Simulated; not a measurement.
# What other settings do to the phonons of Au2S (model cell, started as antifluorite)

Aim: a phonon run on Au2S (model cell, started as antifluorite) at the usual settings, then tests of other inputs against it.

Program: an electronic-structure code. Level of theory: DFT PBE, scalar-relativistic, plane waves, PAW. Results are calculated unless marked as measured.

The structure was built from a prototype and need not be the compound's stable phase.

## Step 1: The structure

Symmetry: Fm-3m, No. 225, cubic system. The conventional cell has a = 6.217 Å, b = 6.217 Å, c = 6.217 Å, α = 90.00°, β = 90.00°, γ = 90.00°. S has 8 Au at 2.69 Å nearest. Au has 4 S at 2.69 Å nearest. Farther neighbours and most contacts between anions are not listed.

Structure file:

```cif
data_structure
_symmetry_space_group_name_H-M 'P 1'
_symmetry_Int_Tables_number 1
_cell_length_a 4.3961
_cell_length_b 4.3961
_cell_length_c 4.3961
_cell_angle_alpha 60.000
_cell_angle_beta 60.000
_cell_angle_gamma 60.000
_cell_volume 60.07
loop_
_atom_site_label
_atom_site_type_symbol
_atom_site_fract_x
_atom_site_fract_y
_atom_site_fract_z
_atom_site_occupancy
S1 S 0.00000 0.00000 0.00000 1
Au2 Au 0.25000 0.25000 0.25000 1
Au3 Au 0.75000 0.75000 0.75000 1
```

## Step 2: Modes at Γ

The cell comes from relaxations at this level that are not shown. The zone centre comes first: it holds the modes that light can see, as far as symmetry allows. No field response is asked, since the mesh shows no gap.

Input file input.yaml:

```yaml
crystal:
  lattice:
    - [0.0, 3.1084805263, 3.1084805263]
    - [3.1084805263, 0.0, 3.1084805263]
    - [3.1084805263, 3.1084805263, 0.0]
  atoms:
    - { symbol: S, position: [0.0, 0.0, 0.0] }
    - { symbol: Au, position: [0.25, 0.25, 0.25] }
    - { symbol: Au, position: [0.75, 0.75, 0.75] }
kpoints:
  mp_grid: { grid: [12, 12, 12] }
hamiltonian:
  xc: pbe
scf:
  occupations: { method: methfessel_paxton, width: 0.15 }
output:
  eigenvalues: true
phonons:
  method: dfpt
```

Run with:

```
dft run input.yaml --threads 4 --pin off --max-ram 7168MiB --backend cpu --events-out ev --progress --plain --runs-dir out
```

Numbers of over 12 decimals in the logs are rounded to 6 here.

What it wrote:

```text
zone centre: on kpoints.mp_grid the ground state, and the responses unless they are solved on pairs of k-points, stand on 163 of the mesh's 1728 k-points, reduced under 8 symmetry operations, with k and −k counted as one. Each operation leaves every solved displacement unchanged or reverses it
Engine: dft, aarch64-unknown-linux-gnu
Pseudopotentials: kind: paw
Pseudopotential: S, paw, valence charge 6, recommended cutoff 420 eV (normal), S.paw
Pseudopotential: Au, paw, valence charge 19, recommended cutoff 420 eV (normal), Au.paw
Functional definition: PBE
  parameter kappa = 0.804
  parameter beta = 0.066725
  exchange = pbe_x(kappa = kappa, mu = beta*pi^2/3)
  correlation = pbe_c(beta = beta)
Crystal: 3 atoms, lattice volume = 60.072 Å³
Basis set: ecut = 420 eV, 1211 PW (Γ), exchange–correlation on 60×60×60 points (8 copies of the dense FFT grid, shifted against one another)
Bands: 27, of which v1, the nominal top of the filled ones, is band 22 counted from 1 (21 counted from 0)
Symmetry: 48 space group operations
k-points: 163 of 1728 (irreducible under 8 space group operations, time reversal used)
Non-local potential: S, projectors of the file, l = 0: 2, l = 1: 2, l = 2: 2
Non-local potential: Au, projectors of the file, l = 0: 3, l = 1: 2, l = 2: 2, l = 3: 1
PAW form: soft (Blöchl's): semilocal exchange-correlation on the pseudo side does not see the compensation charge
PAW one-centre angular grid: S, 110 points (default); XC on 64 Gauss nodes
PAW one-centre angular grid: Au, 590 points (default); XC on 64 Gauss nodes
Initial density: superposition of atomic densities (neutral atoms: chi_scale 0, normalization atom), corrected by the library's trained network
Initial wavefunctions: pseudopotential atomic-orbital guess
Functional: x = pbe(κ = 0.804, μ = 0.219515), c = pbe(β = 0.066725)
SCF iter   1: F=—  HF=-27199.457010 eV  |F-HF|=—  |Δ(HF+E_count)|=         —  Δρ=2.83e-3  dr2=8.88e-3  ethr=1.77e-3  ⟨swp⟩=5.1  Hψ=17977  notcnv=0
preconditioner: auto → LDOS  [metal: Δε(μ)=0.051 eV  Ē_g=8.830 eV  σ=0.150 eV  W_gap=0.29  n_scr=14 (ndim 8)  ℏωp=25.4 eV  f_vac=0.047  D(μ)=1.46/eV (n_scr^D=14)  β→1.0]
SCF iter   2: F=—  HF=-27199.456304 eV  |F-HF|=—  |Δ(HF+E_count)|=   7.06e-4  S|Δr|=    0.00e0  Δρ=7.71e-4  dr2=6.29e-4  ethr=2.02e-5  ⟨swp⟩=2.0  Hψ=6747  notcnv=0
SCF iter   3: F=—  HF=-27199.456212 eV  |F-HF|=—  |Δ(HF+E_count)|=   9.23e-5  S|Δr|=    0.00e0  Δρ=2.35e-4  dr2=3.11e-5  ethr=1.43e-6  ⟨swp⟩=2.0  Hψ=6473  notcnv=0
SCF iter   4: F=—  HF=-27199.456199 eV  |F-HF|=—  |Δ(HF+E_count)|=   1.33e-5  S|Δr|=    0.00e0  Δρ=7.61e-5  dr2=3.06e-6  ethr=7.07e-8  ⟨swp⟩=2.1  Hψ=7521  notcnv=0
SCF iter   5: F=—  HF=-27199.456200 eV  |F-HF|=—  |Δ(HF+E_count)|=   6.92e-7  S|Δr|=    0.00e0  Δρ=1.57e-5  dr2=1.26e-7  ethr=6.97e-9  ⟨swp⟩=2.1  Hψ=6482  notcnv=0
SCF iter   6: F=—  HF=-27199.456200 eV  |F-HF|=—  |Δ(HF+E_count)|=   1.01e-8  S|Δr|=    0.00e0  Δρ=1.46e-6  dr2=1.03e-9  ethr=2.86e-10  ⟨swp⟩=2.2  Hψ=6853  notcnv=0
SCF iter   7: F=—  HF=-27199.456200 eV  |F-HF|=—  |Δ(HF+E_count)|=  3.75e-10  S|Δr|=    0.00e0  Δρ=2.70e-7  dr2=1.28e-11  ethr=2.35e-12  ⟨swp⟩=2.1  Hψ=7893  notcnv=0
SCF iter   8: F=-27199.456200 eV  HF=-27199.456200 eV  |F-HF|=1.82e-11  |Δ(HF+E_count)|=  2.55e-11  S|Δr|=    0.00e0  Δρ=6.74e-8  dr2=6.55e-13  ethr=1.00e-12  ⟨swp⟩=7.5  Hψ=20649  notcnv=0
SCF 1 converged in 8 iterations: F = -27199.456200 eV  dr2 = 6.55e-13
  greatest PAW one-centre occupation: 1.000 electrons in one spin orbital (limit 2), on the Au atom at site 2 (counted from 0), in its partial waves of l = 0
DFPT response loops at Γ: preconditioner auto → Kerker (q_TF=auto, 2.590 Å⁻¹) (partly filled bands, converged f_vac=0.047); β = 1.00, the filter's whole step (`scf.mixing.beta` (0.50) is not read by the response loops under this deck's `scf.mixing.preconditioner`; to damp them name `kerker` or `kerker_dos`, under which they read `scf.mixing.beta`, and type it under 1.00, their step now; both keys bind the ground state too); Broyden in place of MSR1
SCF converged after 8 iterations
Stability not checked: this state was not tested for a lower state beside it, because cold or Methfessel-Paxton smearing, or corrected tetrahedra, fill the levels in a way that the test cannot read (fill_not_monotonic; see scf.lower_state_search)
Free energy (F): -27199.456200 eV
Harris-Foulkes:  -27199.456200 eV  (|F-HF|=1.82e-11)
Internal energy: -27199.456257 eV  (E = F + TS)
E sigma→0 (E₀):  -27199.456214 eV
Entropy (-TS):   0.000058 eV (0.019 meV/atom)
Fermi energy:    13.312241 eV
--- Per-component energies (eV) ---
  E_band       = -632.325621
  E_kinetic    = 1314.839738
  E_local      = -4776.132276  (includes V_loc(G=0)·N_el)
  E_nonlocal   = 180.197254
  E_hartree    = 2006.976540
  E_xc         = -550.374033
  E_vxc        = -634.172336  (∫ρ·V_xc dr)
  E_paw        = -20015.546172  (= ΣΔE_a)
  E_vpaw       = -731.013990  (= ΣTr[D̂ρ^β])
  E_aug_tail   = 0.002872  (compensation charges beyond the density's cutoff)
  E_ewald      = -5359.420182
  E_smearing   = 0.000058  (= −TS)
  E_closure    = -0.000000  (closes the sum)
  Σ components = -27199.456200   (vs F -27199.456200, Δ=0.00e0)
--- Band table (eV; the first three rows and the last of 163) ---
  k-point 0: bands = [... 18 lower, 11.4698, 11.4698, 13.4662, 13.4662, 13.4662, 17.1888, 17.1888, 17.1888, ... 1 higher]
  k-point 1: bands = [... 18 lower, 11.3793, 11.3793, 13.3896, 13.4249, 13.4249, 16.5036, 17.3646, 17.3646, ... 1 higher]
  k-point 2: bands = [... 18 lower, 11.1325, 11.1325, 13.0523, 13.3386, 13.3386, 15.8930, 17.8082, 17.8082, ... 1 higher]
  k-point 162: bands = [... 18 lower, 10.2162, 10.3989, 11.7143, 11.7143, 16.3682, 16.3682, 17.5761, 18.0486, ... 1 higher]
--- Phonons (Γ-DFPT): 2 representative perturbations + reference, on 163 of 1728 k-points (Σ response iterations 6) ---
  k mesh reduced under 8 symmetry operations, with k and −k counted as one. Each operation leaves every solved displacement unchanged or reverses it
  ASR residual: 3.437e-5 → 0.000e0 eV/Å²; symmetrization residual: 4.208e-6 eV/Å²
  ASR residual per site (eV/Å²): 1.92e-5 3.44e-5 3.44e-5
  Γ frequencies (cm⁻¹): -223.55 -223.55 -223.55 0.00 0.00 0.00 24.29 24.29 24.29
  non-analytic LO–TO correction: not included (Born effective charges unavailable; polar crystals: no LO–TO splitting at Γ)
```

Elapsed: 19 s, on 4 threads of Arm Neoverse V1, shared host; peak memory 0.93 GiB; 72 s of CPU time.

This step gave:

```
volume per atom                                         : 20.02 Å³
gap on the k-mesh                                       : 0 eV
sum-rule residual before enforcement                    : 3.44e-5 eV/Å²
point group                                             : m-3m
highest optical mode at the zone centre (no LO-TO term) : 24.29 cm⁻¹
lowest optical zone-centre mode                         : -223.6 cm⁻¹
```

Patterns of degenerate modes are one choice out of their space. The modes at Γ (shares of kinetic energy by element, %) (negative means imaginary):

```
mode  frequency (cm⁻¹)  symmetry  S %  Au %
   1            -223.6       T1u   92     8
   2            -223.6       T1u   92     8
   3            -223.6       T1u   92     8
   4               0.0  acoustic    8    92
   5               0.0  acoustic    8    92
   6               0.0  acoustic    8    92
   7              24.3       T2g    0   100
   8              24.3       T2g    0   100
   9              24.3       T2g    0   100
```

Displacements in mode 3 (-223.6 cm⁻¹), the largest set to 1:
```
S1   0.00  1.00 -0.07
Au2  0.00 -0.08  0.01
Au3  0.00 -0.08  0.01
```

Displacements in mode 8 (24.3 cm⁻¹), the largest set to 1:
```
S1   0.00  0.00  0.00
Au2  0.08 -1.00 -0.36
Au3 -0.08  1.00  0.36
```

Before it was imposed, the acoustic sum rule was missed by 3.4e-5 eV/Å². Small misses are needed for a sound result but don't prove that mesh and cutoff are converged. The lowest optical mode is imaginary, 223.6i cm⁻¹, so the energy falls along it.

## Step 3: Phonons on a q mesh

Stability and thermal properties need the whole zone. Linear response on a 4×4×4 q mesh gives force constants as far as a supercell of that size would.

input.yaml: that of step 2 with these lines changed.

```diff
@@ -19 +19,8 @@
   method: dfpt
+  qmesh: [4, 4, 4]
+  temperatures: { t_max: 1000, t_step: 50 }
+  qpath:
+    path:
+      - [[0.0, 0.0, 0.0], [0.5, 0.0, 0.5], [0.625, 0.25, 0.625]]
+      - [[0.375, 0.375, 0.75], [0.0, 0.0, 0.0], [0.5, 0.5, 0.5], [0.5, 0.25, 0.75], [0.5, 0.0, 0.5]]
+    npoints: 10
```

What it wrote:

```text
Warning: phonons: the dynamical matrix that this run interpolates holds no multipole term above the dipole-dipole one, and a site of this crystal is no centre of inversion, so its interpolated transverse optical and acoustic branches and sound speeds can stay off near Gamma, and the density of states and the thermodynamics with them. What a run solves at a wave vector of phonons.qpoints, Gamma apart, where the deck admits one, is free of this, and under fd what a larger phonons.supercell samples
[...]
Crystal: 3 atoms, lattice volume = 60.072 Å³
Basis set: ecut = 420 eV, 1211 PW (Γ), exchange–correlation on 60×60×60 points (8 copies of the dense FFT grid, shifted against one another)
Bands: 27, of which v1, the nominal top of the filled ones, is band 22 counted from 1 (21 counted from 0)
Symmetry: 48 space group operations
k-points: 72 of 1728
[...]
SCF iter   1: F=—  HF=-27199.456995 eV  |F-HF|=—  |Δ(HF+E_count)|=         —  Δρ=2.83e-3  dr2=8.88e-3  ethr=1.77e-3  ⟨swp⟩=5.1  Hψ=7935  notcnv=0
[...]
SCF iter   8: F=-27199.456200 eV  HF=-27199.456200 eV  |F-HF|=7.28e-12  |Δ(HF+E_count)|=  3.64e-11  S|Δr|=    0.00e0  Δρ=6.32e-8  dr2=5.65e-13  ethr=1.00e-12  ⟨swp⟩=7.3  Hψ=9015  notcnv=0
SCF 1 converged in 8 iterations: F = -27199.456200 eV  dr2 = 5.65e-13
[...]
iter 1 solved again at ethr=4.00e-8 eV; its pass at ethr=3.10e-3 eV (dr2=1.76e-5 eV) is discarded
SCF iter   1: F=—  HF=-27199.456200 eV  |F-HF|=—  |Δ(HF+E_count)|=         —  Δρ=3.67e-7  dr2=9.04e-11  ethr=4.00e-8  ⟨swp⟩=3.8  Hψ=12785  notcnv=0
eigensolver tolerance schedule: the retry pair's looser diagonalisation over-reported the residual by 194812.25 of it (diagonalisation noise at an unbounded share of the residual, at the tolerance the schedule requests for it); recorded, not acted on — ethr = c·dr2/N_el stays at c = 1.0e-1
[...]
SCF iter   2: F=—  HF=-27199.456200 eV  |F-HF|=—  |Δ(HF+E_count)|=   5.04e-7  S|Δr|=    0.00e0  Δρ=3.58e-7  dr2=9.88e-11  ethr=1.00e-12  ⟨swp⟩=4.2  Hψ=5631  notcnv=0
[...]
SCF iter   5: F=-27199.456200 eV  HF=-27199.456200 eV  |F-HF|=3.64e-12  |Δ(HF+E_count)|=  7.28e-12  S|Δr|=    0.00e0  Δρ=5.69e-8  dr2=2.23e-12  ethr=1.00e-12  ⟨swp⟩=2.0  Hψ=3802  notcnv=0
SCF 2 converged in 5 iterations: F = -27199.456200 eV  dr2 = 2.23e-12
phonons: the bands overlap, so this run is a metal and interpolates without the dipole-dipole term. If the crystal is really an insulator or semiconductor, its LO-TO splitting is missing
NSCF: frozen V_eff on 72 k-points
[...]
DFPT response loops at q = (0, 0, 0) (fractional): preconditioner auto → Kerker (q_TF=auto, 2.590 Å⁻¹) (partly filled bands, converged f_vac=0.047); β = 1.00, the filter's whole step (`scf.mixing.beta` (0.50) is not read by the response loops under this deck's `scf.mixing.preconditioner`; to damp them name `kerker` or `kerker_dos`, under which they read `scf.mixing.beta`, and type it under 1.00, their step now; both keys bind the ground state too); Broyden in place of MSR1
[...]
phonons.qmesh, q = [0.0000, 0.2500, -0.5000]: its response loops start from zero, take more passes and end by a threshold: the memory limit or budget leaves too little room for the subspace of the ground state's own states beside the solves, or none could be made (phonons.method)
[...]
SCF converged after 8 iterations
[...]
Free energy (F): -27199.456200 eV
[...]
Internal energy: -27199.456257 eV  (E = F + TS)
E sigma→0 (E₀):  -27199.456214 eV
Entropy (-TS):   0.000058 eV (0.019 meV/atom)
Fermi energy:    13.312241 eV
[...]
--- Band table (eV; the first three rows and the last of 72) ---
  k-point 0: bands = [... 18 lower, 11.4698, 11.4698, 13.4662, 13.4662, 13.4662, 17.1888, 17.1888, 17.1888, ... 1 higher]
  k-point 1: bands = [... 18 lower, 11.3793, 11.3793, 13.3896, 13.4249, 13.4249, 16.5036, 17.3646, 17.3646, ... 1 higher]
  k-point 2: bands = [... 18 lower, 11.1325, 11.1325, 13.0523, 13.3386, 13.3386, 15.8930, 17.8082, 17.8082, ... 1 higher]
  k-point 71: bands = [... 18 lower, 10.2162, 10.3989, 11.7143, 11.7143, 16.3682, 16.3682, 17.5761, 18.0486, ... 1 higher]
--- Phonons (Γ-DFPT): 2 representative perturbations + reference (Σ response iterations 6) ---
  ASR residual: 3.703e-5 → 0.000e0 eV/Å²; symmetrization residual: 3.573e-6 eV/Å²
  ASR residual per site (eV/Å²): 1.73e-5 3.70e-5 3.70e-5
  Γ frequencies (cm⁻¹): -223.55 -223.55 -223.55 0.00 0.00 0.00 24.29 24.29 24.29
--- Phonons (arbitrary-q DFPT): 8 irreducible q on the 4×4×4 mesh ---
  q = [0.0000, 0.0000, 0.0000] (star 1, of the zone-centre solve; hermiticity 1.31e-6, symmetrization 9.08e-13): -223.55 -223.55 -223.55 -0.00 -0.00 0.00 24.29 24.29 24.29
  q = [0.0000, 0.0000, 0.2500] (star 8, 2 solved perturbations on 936 of 1728 k-point pairs; hermiticity 2.78e-6, symmetrization 4.73e-12): -153.73 -153.73 -48.36 -21.10 -21.10 33.86 35.11 35.11 112.77
[...]
q = [0.0000, 0.2500, 0.2500] (star 6, 4 solved perturbations in 1608 linear systems a pass and spin channel, the states on 510 of 1728 k-point pairs; hermiticity 1.53e-5, symmetrization 2.07e-12): -97.04 -97.04 -23.97 -23.97 -11.21 23.42 59.87 59.87 106.15
[...]
sum rule: each row above includes the acoustic sum rule's correction from the zone centre's row sums; it moved no ω² by more than (0.38 cm⁻¹)²
  mesh force constants: q→R imaginary residual 1.21e-17; ASR residual 3.703e-5 → 0.000e0 eV/Å²; symmetrization residual 5.551e-16 eV/Å²
  interpolated dispersion: 62 rows × 9 modes
  density of states and harmonic sums: on the 20×20×20 q-mesh, interpolated from the force constants of a 4×4×4 supercell (no non-analytic term)
  largest difference from the sums on the solved wave vectors: F 3.51e-2 eV, S 4.77e-5 and C_V 1.42e-5 eV/K
  zero-point energy: 0.024165 eV/cell   skipped modes (ω ≤ 0): 1117, of them read as no rigid motion or as one in doubt: 1114 (4.307e0 modes/cell left out, lowest -223.55 cm⁻¹)   left out of the sums: 4.79e-1 of the cell's modes: C_V's classical limit lies that fraction below 3 k_B per atom; for a crystal, a wire or a layer, F and S can be off by more, and a phonons.interpolated_qmesh denser along its periods is the remedy for the sampling
```

Wall time 15 min (4 threads); peak memory 4.5 GiB; 61 min of CPU time.

This step gave:

| Quantity | Value |
| --- | --- |
| sum-rule residual before enforcement | 3.70e-5 eV/Å² |
| lowest frequency on the path | -223.5 cm⁻¹ |
| highest frequency on the path or at a solved wavevector | 194.9 cm⁻¹ |
| lowest mode on the q mesh (acoustic modes at Γ apart) | -223.6 cm⁻¹ |

Frequencies (cm⁻¹) solved at each irreducible wavevector; negative means imaginary. Frequencies by wavevector, by row:

| q in reciprocal lattice units | star | mode 1 | mode 2 | mode 3 | mode 4 | mode 5 | mode 6 | mode 7 | mode 8 | mode 9 |
| --- | --- | --- | --- | --- | --- | --- | --- | --- | --- | --- |
| 0 0 0 | 1 | -223.6 | -223.6 | -223.6 | 0 | 0 | 0 | 24.3 | 24.3 | 24.3 |
| 0 0 0.25 | 8 | -153.7 | -153.7 | -48.4 | -21.1 | -21.1 | 33.9 | 35.1 | 35.1 | 112.8 |
| 0 0 -0.5 | 4 | -113.1 | -113.1 | -51 | -26.6 | -26.6 | 28.4 | 28.4 | 57.9 | 186.4 |
| 0 0.25 0.25 | 6 | -97 | -97 | -24 | -24 | -11.2 | 23.4 | 59.9 | 59.9 | 106.2 |
| 0 0.25 -0.5 | 24 | -46.2 | -45.2 | -25.7 | -7 | 9.3 | 58.3 | 85.1 | 128.9 | 175.4 |
| 0 0.25 -0.25 | 12 | -44.2 | -39.7 | -25.2 | -18.5 | -11.2 | 28.3 | 53.6 | 123.4 | 156.6 |
| 0 -0.5 -0.5 | 3 | -52.5 | -52.5 | -38.3 | 15.3 | 15.3 | 66 | 116.7 | 116.7 | 194.9 |
| 0.25 -0.5 -0.25 | 6 | -43.5 | -37.5 | -21.2 | -21.2 | 25.3 | 62 | 151.8 | 163.1 | 163.1 |

Symmetry leaves 8 wavevectors to solve. The lowest mode among them, the acoustic zeros apart, lies at Γ and is imaginary, 223.6i cm⁻¹, so the energy falls along it.

## Step 4: Test: finite displacements in a 5×5×5 supercell

The change under test: finite displacements in a 5×5×5 supercell. Against the base run the input also has a cap on SCF iterations.

input.yaml: that of step 3 with these lines changed.

```diff
@@ -15,2 +15,3 @@
   occupations: { method: methfessel_paxton, width: 0.15 }
+  max_iter: 80
 output:
@@ -18,4 +19,4 @@
 phonons:
-  method: dfpt
-  qmesh: [4, 4, 4]
+  method: fd
+  supercell: [5, 5, 5]
   temperatures: { t_max: 1000, t_step: 50 }
```

What it wrote:

```text
Error: 3 input errors — fix all and re-run
  1. invalid value for `phonons.supercell`: axis 0: the count 5 must divide kpoints.mp_grid.grid dimension 12 — the displaced supercells solve the k-mesh folded onto them, whose points must be the deck's own; the next dimension that the batch's repeats divide is 15
  2. invalid value for `phonons.supercell`: axis 1: the count 5 must divide kpoints.mp_grid.grid dimension 12 — the displaced supercells solve the k-mesh folded onto them, whose points must be the deck's own; the next dimension that the batch's repeats divide is 15
  3. invalid value for `phonons.supercell`: axis 2: the count 5 must divide kpoints.mp_grid.grid dimension 12 — the displaced supercells solve the k-mesh folded onto them, whose points must be the deck's own; the next dimension that the batch's repeats divide is 15
```

Run time: 0.01 s. Hardware: 4 threads; peak memory 0.16 GiB.

The program refused the input before any cycle.

The program's message: “Error: 3 input errors — fix all and re-run
  1. invalid value for `phonons.supercell`: axis 0: the count 5 must divide kpoints.mp_grid.grid dimension 12 — the displaced supercells solve the k-mesh fol …”

The fault put into the input: a supercell that doesn't divide the k mesh.

(Continued in part 2 of 2.)

[Logs are printed without paths, hosts, clocks, repeated set-up lines and the standing remarks that a program may print on its own settings, such as how far it seeks lower states.]

[Hosts, paths, dates, database ids (printed as entryN), source tags and the programs' standing remarks are cut or masked in the printed files.]
